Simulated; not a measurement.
# Simulated STM of V monolayer on Au(100), started ferromagnetic, part 4 of 4

Aim: Tersoff-Hamann images and vacuum spectra of V monolayer on Au(100), started ferromagnetic.

Plane-wave DFT, PBE, built-in PAW (the session's first sound run).

So far, work function, upper face (eV): step 2 (relaxing the slab, PBE) 4.15; step 3 (images and spectra, PBE) 4.15; step 4 (another functional: hamiltonian.xc = "rpbe") 3.96.

In doubt: warnings of the run leave room for a lower electronic state, so energies may not be the lowest and differences between runs may mislead.

## 6. Varying the input

Level of this step: plane-wave DFT, PBE, built-in PAW; Tersoff-Hamann images.

Another changed input: it repeats the earlier run that gave the images with basis.ecutwfc to 350 eV, scf.occupations.method from fermi_dirac to methfessel_paxton and scf.occupations.width from 0.05 to 0.01; its output block differs too.

Contents of input.yaml:

```yaml
crystal:
  lattice:
    - [4.08, 0.0, 0.0]
    - [0.0, 4.08, 0.0]
    - [0.0, 0.0, 25.16]
  atoms:
    - { symbol: Au, position: [0.0, 0.0, 0.3378378378] }
    - { symbol: Au, position: [0.5, 0.5, 0.3378378378] }
    - { symbol: Au, position: [0.0, 0.5, 0.4189189189] }
    - { symbol: Au, position: [0.5, 0.0, 0.4189189189] }
    - { symbol: Au, position: [0.0, 0.0, 0.5043115637] }
    - { symbol: Au, position: [0.5, 0.5, 0.5043115637] }
    - { symbol: Au, position: [0.0, 0.5, 0.5916992247] }
    - { symbol: Au, position: [0.5, 0.0, 0.5916992247] }
    - { symbol: V, position: [0.0, 0.0, 0.66427521], spin: 3.0 }
    - { symbol: V, position: [0.5, 0.5, 0.66427521], spin: 3.0 }
magnetization:
  spin_polarized: true
kpoints:
  mp_grid: { grid: [14, 14, 1] }
hamiltonian:
  xc: pbe
scf:
  occupations: { method: methfessel_paxton, width: 0.01 }
  convergence: { dr2_threshold: 1.0e-09 }
  n_extra_bands: 22
efield:
  axis: 3
  dipole_correction: true
  ramp_position: 0.97
  ramp_width: 0.06
output:
  band_densities: [{ e_range: [-0.7, 0] }, { e_range: [0, 0.7] }]
  write_potential: true
  write_density: true
  volumetric_format: npy
basis:
  ecutwfc: "350 eV"
```

The run is started by

```bash
dft run input.yaml --threads 4 --pin off --max-ram 12288MiB --backend cpu --events-out ev --progress --plain --runs-dir out
```

Numbers of over 12 decimals in the logs are rounded to 6 here.

The program printed:

```text
Warning: basis.ecutwfc = 350 eV is below the records' recommended 420 eV, and the density's cutoff is lower with it unless basis.ecutrho_ratio is high enough to keep the records' density cutoff: compare with a run at a higher cutoff
[...]
Crystal: 10 atoms, lattice volume = 418.823 Å³
Basis set: ecut = 350 eV, 6245 PW (Γ)
Bands: 111, of which v1, the nominal top of the filled ones, is band 89 counted from 1 (88 counted from 0)
Symmetry: 16 space group operations
k-points: 36 of 196
[...]
Starting moments: Σ|m| = 6 μB on 2 of 10 sites
[...]
SCF iter   1: F=—  HF=-111019.417715 eV  |F-HF|=—  |Δ(HF+E_count)|=         —  Δρ=4.89e-2 (↑4.00e-2 ↓4.89e-2)  dr2=5.54e1  dr2_m=4.76e0  M=2.211 μB ∫|m|=2.451 μB  β_m=0.47  ethr=3.10e-3  p=-0.000 e·Å  D=-9.27e-6 V/Å  ΔV_dip=0.00 eV  dr2_dipole=1.43e1  V_vac-E_F(+/−)=4.79/4.79 eV  ⟨swp⟩=7.1  Hψ=31185  notcnv=0  defer=204
[...]
SCF iter   2: F=—  HF=-111015.242104 eV  |F-HF|=—  |Δ(HF+E_count)|=    4.18e0  Δρ=1.61e-2 (↑1.25e-2 ↓1.61e-2)  dr2=2.40e0  dr2_m=4.29e-1  M=3.457 μB ∫|m|=3.518 μB  β_m=1.00  ethr=3.10e-3  p=-0.013 e·Å  D=-5.69e-3 V/Å  ΔV_dip=0.14 eV  dr2_dipole=8.32e-3  V_vac-E_F(+/−)=5.20/5.06 eV  ⟨swp⟩=2.1  Hψ=13223  notcnv=0  defer=1015  κ⁻¹=1.0e0(r=1)
[...]
spin=Collinear: Resta preconditioning applied to the charge; magnetization (m = ρ↑ − ρ↓) channel mixes plain (no charge-response kernel on spin).
SCF iter   3: F=—  HF=-111015.023100 eV  |F-HF|=—  |Δ(HF+E_count)|=   2.19e-1  Δρ=6.95e-3 (↑5.72e-3 ↓6.95e-3)  dr2=1.37e0  dr2_m=1.75e-2  M=3.535 μB ∫|m|=3.572 μB  β_m=1.00  ethr=1.35e-3  p=0.020 e·Å  D=8.83e-3 V/Å  ΔV_dip=-0.22 eV  dr2_dipole=2.90e-1  V_vac-E_F(+/−)=5.08/5.31 eV  ⟨swp⟩=2.0  Hψ=10192  notcnv=0  defer=1015  κ⁻¹=2.7e-2(r=2)
[...]
SCF iter  17: F=—  HF=-111015.150081 eV  |F-HF|=—  |Δ(HF+E_count)|=         —  Δρ=9.44e-5 (↑7.65e-5 ↓9.44e-5)  dr2=3.72e-5  dr2_m=2.35e-5  M=5.623 μB ∫|m|=5.722 μB  β_m=1.20  ethr=1.23e-7  p=0.080 e·Å  D=3.45e-2 V/Å  ΔV_dip=-0.87 eV  dr2_dipole=5.67e-9  V_vac-E_F(+/−)=4.18/5.05 eV  ⟨swp⟩=2.4  Hψ=14178  notcnv=0  defer=1031
[...]
iteration 17: the input's own smearing fills from here on; a Gaussian of 0.01 eV has filled iterations ahead of it
SCF iter  18: F=—  HF=-111015.150124 eV  |F-HF|=—  |Δ(HF+E_count)|=   4.29e-5  S|Δr|=    0.00e0  Δρ=2.34e-5 (↑2.17e-5 ↓2.34e-5)  dr2=1.13e-5  dr2_m=1.74e-7  M=5.624 μB ∫|m|=5.722 μB  β_m=1.20  ethr=2.09e-8  p=0.080 e·Å  D=3.46e-2 V/Å  ΔV_dip=-0.87 eV  dr2_dipole=1.74e-7  V_vac-E_F(+/−)=4.18/5.05 eV  ⟨swp⟩=2.0  Hψ=12842  notcnv=0  defer=1031  κ⁻¹=1.0e0(r=1)
[...]
SCF iter  28: F=-111015.150129 eV  HF=-111015.150129 eV  |F-HF|=8.73e-10  |Δ(HF+E_count)|=   6.87e-9  S|Δr|=    0.00e0  Δρ=1.91e-7 (↑1.91e-7 ↓1.66e-7)  dr2=3.64e-10  dr2_m=5.68e-12  M=5.623 μB ∫|m|=5.722 μB  ethr=1.00e-12  p=0.080 e·Å  D=3.48e-2 V/Å  ΔV_dip=-0.87 eV  dr2_dipole=2.23e-11  V_vac-E_F(+/−)=4.17/5.05 eV  ⟨swp⟩=14.4  Hψ=30127  notcnv=0
SCF 1 converged in 28 iterations: F = -111015.150129 eV  dr2 = 3.64e-10
[...]
this state was not tested for a lower state beside it, because cold or Methfessel-Paxton smearing, or corrected tetrahedra, fill the levels in a way that the test cannot read (fill_not_monotonic; see scf.lower_state_search)
SCF converged after 28 iterations
Magnetization: 5.6230 μB (91.8115 up, 86.1885 down)
Absolute magnetization: 5.7260 μB (∫|ρ↑−ρ↓|, with the PAW one-centre terms)
[...]
Per-site moments (μB) at R_I (Å): [(0.00509664, 1.190061), (0.00509664, 1.190061), (0.00486946, 1.190061), (0.00486946, 1.190061), (0.000364972, 1.190061), (0.000364972, 1.190061), (0.043764, 1.129370), (0.043764, 1.129370), (2.185565, 1.129370), (2.185565, 1.129370)]
Free energy (F): -111015.150129 eV
[...]
Internal energy: -111015.150239 eV  (E = F + TS)
E sigma→0 (E₀):  -111015.150157 eV
Entropy (-TS):   0.000110 eV (0.011 meV/atom)
Fermi energy:    5.111030 eV
Dipole field:    D = 0.034761 V/Å  (p = 0.080457 e·Å, saw-weighted, corrected)
Work function:   Φ+ = 4.1719 eV   Φ− = 5.0466 eV
[...]
--- Band table (eV; the first three rows and the last of 72) ---
  k-point 0 ↑: bands = [... 85 lower, 4.0099, 4.0763, 4.2830, 4.2830, 4.7243, 5.2119, 5.4807, 5.4807, ... 18 higher]
  k-point 1 ↑: bands = [... 85 lower, 3.9129, 4.0866, 4.2289, 4.3482, 4.6979, 5.1939, 5.4714, 5.5221, ... 18 higher]
  k-point 2 ↑: bands = [... 85 lower, 3.6942, 4.0729, 4.1106, 4.4604, 4.6309, 5.1396, 5.4430, 5.7432, ... 18 higher]
  k-point 35 ↓: bands = [... 85 lower, 4.6738, 5.0453, 5.0453, 5.3200, 5.3200, 5.5884, 5.5884, 5.8532, ... 18 higher]
--- Band densities, each state counted as filled ---
  window                                       electrons  max residual (eV)  cut levels
  e_range: [-0.7, 0]                 2.954082 + 1.397959             2.8e-6           0
  e_range: [0, 0.7]                  3.494898 + 2.979592             5.0e-4           0
```

The job ended after 97 s (4 threads of Intel Xeon 6975P-C (Granite Rapids), shared host; peak memory 2.8 GiB).

| quantity | this run | earlier run | difference |
| --- | --- | --- | --- |
| work function, upper face (eV) | 4.172 | 4.154 | 0.018 |
| work function, lower face (eV) | 5.047 | 5.057 | -0.011 |
| dipole along the normal (e·Å) | 0.08046 | 0.08306 | -0.0026 |
| total moment (μB) | 5.623 | 5.666 | -0.043 |
| decay constant at -0.7 V (Å⁻¹) | 1.190 | 1.187 | 0.0024 |
| corrugation at -0.7 V, setpoint from 3 Å (Å) | 0.2058 | 0.2174 | -0.012 |
| corrugation at -0.7 V, setpoint from 3 Å, polarised tip (Å) | 0.3071 | 0.3193 | -0.012 |
| decay constant at +0.7 V (Å⁻¹) | 1.039 | 1.035 | 0.0044 |
| corrugation at +0.7 V, setpoint from 3 Å (Å) | 0.03759 | 0.02906 | 0.0085 |

What moves beyond 0.01 in its unit (for the dipole 0.5 % and 5e-5 e·Å, for corrugations under 0.1 Å a tenth of their size): dipole along the normal (-0.0026 e·Å), corrugation at +0.7 V, setpoint from 3 Å (+0.00852 Å), total moment (-0.043 μB), work function, upper face (+0.0175 eV) and corrugation at -0.7 V, setpoint from 3 Å, polarised tip (-0.0122 Å), among others.

The change shows in the results, which are not taken further.

## 7. Results

| Item | Value |
| --- | --- |
| work function | 4.15 eV |
| filled states, sample bias -0.2 V, setpoint the mean density at 3 Å | corrugation 0.23 Å, highest over V |
| filled states, sample bias -0.2 V, setpoint the mean density at 4.5 Å | corrugation 0.088 Å, highest over V |
| filled states, sample bias -0.7 V, setpoint the mean density at 3 Å | corrugation 0.22 Å, highest over V |
| filled states, sample bias -0.7 V, setpoint the mean density at 4.5 Å | corrugation 0.070 Å, highest over V |
| filled states, sample bias -1.5 V, setpoint the mean density at 3 Å | corrugation 0.079 Å, highest over V |
| filled states, sample bias -1.5 V, setpoint the mean density at 4.5 Å | corrugation 0.018 Å, highest over V |
| empty states, sample bias +0.2 V, setpoint the mean density at 3 Å | corrugation 0.051 Å, highest over V |
| empty states, sample bias +0.2 V, setpoint the mean density at 4.5 Å | corrugation 0.011 Å, highest over V |
| empty states, sample bias +0.7 V, setpoint the mean density at 3 Å | corrugation 0.029 Å, highest over Au |
| empty states, sample bias +0.7 V, setpoint the mean density at 4.5 Å | corrugation 0.011 Å, highest over Au |
| empty states, sample bias +1.5 V, setpoint the mean density at 3 Å | corrugation 0.028 Å, highest over V |
| empty states, sample bias +1.5 V, setpoint the mean density at 4.5 Å | corrugation 0.0041 Å, too flat to name a site |

What this shows: The bright spots lie over V in the filled states and over V or, by bias and height, over Au in the empty states, with corrugations from 0.0041 to 0.23 Å. Between 3 and 5 Å the density falls as exp(−2κz) with κ from 0.94 to 1.23 Å⁻¹, so the current drops by a factor of 6.6 to 12 per ångström. A spin-polarised tip changes the corrugation; over all biases run the largest change is from 0.23 to 0.41 Å. The Tersoff-Hamann model takes an s-wave tip and leaves out forces between tip and sample. The in-plane cell was held at the value typed in, not relaxed. The program found another magnetic order that lies lower in at least one run, so the order shown is not the ground state. Spin-orbit coupling is left out, which matters for the bands of elements this heavy. The program flags that a lower electronic or magnetic state may exist in some of these runs, so differences between them are in doubt.

[Logs are printed without paths, hosts, clocks, repeated set-up lines and the standing remarks that a program may print on its own settings, such as how far it seeks lower states.]

[Hosts, paths, dates, database ids (printed as entryN), source tags and the programs' standing remarks are cut or masked in the printed files.]
